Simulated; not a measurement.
# 2H-MoSSe 3 layers, 2H (AA'): dipole of the cell against applied field, fitted and tested on a withheld row

System: 2H-MoSSe 3 layers, 2H (AA'), 3 Se, 3 Mo and 3 S in the cell. Cell as run: a = 3.170, b = 3.170, c = 33.268 Å, angles 90.0, 90.0, 120.0°, 9 atoms. From the study “3-layer 2H-MoSSe (2H stacking) in a perpendicular field”.

Method: plane-wave DFT, PBEsol-D3(BJ), built-in PAW; response to a field along the normal, atoms held. Semilocal functionals give gaps that are too small, and excitons are not included. The field series itself is without spin-orbit coupling.

The table, with one value held back:

| applied field (V/Å) | dipole of the cell (e·Å) |
| --- | --- |
| -0.3 | -0.3250 |
| -0.1 | ? |
| 0 | -0.0886 |
| 0.1 | -0.0083 |
| 0.5 | 0.3194 |

Q: Fit the rows given and predict the dipole of the cell at applied field = -0.1 V/Å.

**Law.** In a weak field the induced dipole is proportional to the field, so the points should lie on a straight line whose intercept is the permanent dipole. In symbols, p = c0 + c1 F, with dipole of the cell in e·Å.

**Fit.** Least squares on 4 rows: the means are 0.075 for F and -0.025625 for the value; the sums about the means are Sxx = 0.3275 and Sxy = 0.264058. So c1 = Sxy/Sxx = 0.806282 and c0 = -0.025625 − c1 × 0.075 = -0.086096.

| applied field (V/Å) | computed | fit | computed − fit |
| --- | --- | --- | --- |
| -0.3 | -0.3250 | -0.32798 | 0.00298 |
| 0 | -0.0886 | -0.08610 | -0.00250 |
| 0.1 | -0.0083 | -0.00547 | -0.00283 |
| 0.5 | 0.3194 | 0.31705 | 0.00235 |

The slope, 0.806 e Å²/V, is the response of the cell; times 14.40 eV Å it is a polarisability volume α of 11.6 Å³. Over the cell's area of 8.701 Å², 4πα/A = 16.8 Å, which in a slab model is d (1 − 1/ε).

**Prediction.** At applied field = -0.1 V/Å the law predicts -0.16672 e·Å. The computed value is -0.1680 e·Å, 0.00128 below the prediction (0.8 % of it). The row lies between fitted rows, so this is an interpolation. The miss is smaller than the rms residual of the fit, 0.00268.

Measured cost of this study's runs, whether or not they are used above (PBEsol-D3(BJ), MoSeS, 9 atoms, k-mesh 18×18×1, cutoff 420 eV), all on 8 threads of Arm Neoverse V2, shared host:

| run | runs | wall time |
| --- | --- | --- |
| SCF, bands and DOS | 2 | 28 to 29 s each |
| SCF and bands | 3 | 22 to 24 s each |

[Hosts, paths, dates, database ids (printed as entryN), source tags and the programs' standing remarks are cut or masked in the printed files.]

[Maps of the electrostatic potential energy from the program leave out the sawtooth potential of an applied field or a dipole correction, so their vacuum need not be flat; planar profiles and work functions include it.]
